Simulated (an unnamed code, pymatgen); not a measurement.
# Powder indexing, worked

Radiation: neutrons of λ = 1.1545 Å. One phase. It contains Pd, Fe and Na.

Simulated with pymatgen: kinematic powder neutron diffraction, constant wavelength, bound coherent scattering lengths of natural elements, Lorentz factor 1/(sin² θ cos θ), nuclear scattering alone; isotropic B of 1.31 Å² (Pd), 1.12 Å² (Fe) and 2.09 Å² (Na). Listed are lines of intensity 1 or more between 1° and 85°.

```
2θ (°)   d (Å)      I
17.965  3.6971    4.9
25.513  2.6142    4.8
31.380  2.1345  100.0
36.393  1.8485   54.6
40.868  1.6534    3.7
44.972  1.5093    3.1
52.415  1.3071   48.6
55.862  1.2324    2.5
59.174  1.1691    1.8
62.376  1.1147   65.1
65.486  1.0673   19.4
68.521  1.0254    1.3
71.494  0.9881    2.4
77.298  0.9243    9.9
80.147  0.8967    1.9
82.971  0.8714    1.4
```

**Task.** Index the lines, give the cell and say what the absences tell of the space group.

Take 1/d² = (2 sin θ/λ)² for each line. The values are whole multiples N of one number, 0.018290 Å⁻², so the metric is cubic with N = h² + k² + l².

| 2θ (°) | 1/d² (Å⁻²) | N | hkl | a = d√N (Å) |
| --- | --- | --- | --- | --- |
| 17.965 | 0.07316 | 4 | 200 | 7.3943 |
| 25.513 | 0.14632 | 8 | 220 | 7.3942 |
| 31.380 | 0.21948 | 12 | 222 | 7.3943 |
| 36.393 | 0.29265 | 16 | 400 | 7.3941 |
| 40.868 | 0.36580 | 20 | 420 | 7.3942 |
| 44.972 | 0.43897 | 24 | 422 | 7.3941 |
| 52.415 | 0.58530 | 32 | 440 | 7.3941 |
| 55.862 | 0.65845 | 36 | 442, 600 | 7.3942 |
| 59.174 | 0.73161 | 40 | 620 | 7.3942 |
| 62.376 | 0.80478 | 44 | 622 | 7.3941 |
| 65.486 | 0.87793 | 48 | 444 | 7.3942 |
| 68.521 | 0.95109 | 52 | 640 | 7.3942 |
| 71.494 | 1.02425 | 56 | 642 | 7.3942 |
| 77.298 | 1.17059 | 64 | 800 | 7.3942 |
| 80.147 | 1.24375 | 68 | 644, 820 | 7.3941 |
| 82.971 | 1.31690 | 72 | 822, 660 | 7.3942 |

Cell: a = 7.3942 Å; volume 404.3 Å³.

A caution: the listed lines alone also index on a primitive cell 2 times smaller. The lines that need the cell above are too weak to be listed or lie outside the range, so it follows only from the chemistry or from better data.

In the true cell: All indices obey h, k, l all odd or all even, so the lattice is face-centred (F). The space group sets no further condition on zones or rows. Absences alone leave F23, Fm-3, F432, F-43m and Fm-3m; intensities must choose among them. The listed lines don't settle it: they also obey conditions that the true group lacks (for one, hhl: l=2n), since the lines that break them are weak, overlapped or out of range. Groups such as F-43c and Fm-3c, each with conditions of its own, can't be excluded from this list.

The lines alone don't give the cell's content. In the model, 4 formula units of NaFe6Pd fill the cell, 12.6 Å³ a site, density 7.63 g/cm³.

Structure used (NaFe6Pd, Fm-3m (no. 225)):

```
site  atom    x    y    z
  4b    Pd  1/2    0    0
 24d    Fe    0  3/4  3/4
  4a    Na    0    0    0
```

The structure is made up (other elements in a known structure type) and was relaxed with DFT (PBEsol) in that symmetry; it need not be stable.

Wall times of the underlying runs (NaFe6Pd), all on 4 threads of AMD EPYC 7B13 (Zen 3), shared host:

| program | run | level | atoms | k-mesh | cutoff | wall time |
| --- | --- | --- | --- | --- | --- | --- |
| pymatgen | neutron powder pattern | – | – | – | – | 1.5 s |
| unnamed code | cell relaxation | PBEsol, spin-polarised | 8 | 6×6×6 | 420 eV | 32 s |

[Logs are printed without paths, hosts, clocks, repeated set-up lines and the standing remarks that a program may print on its own settings, such as how far it seeks lower states.]

[A formula made up here can match a known compound.]
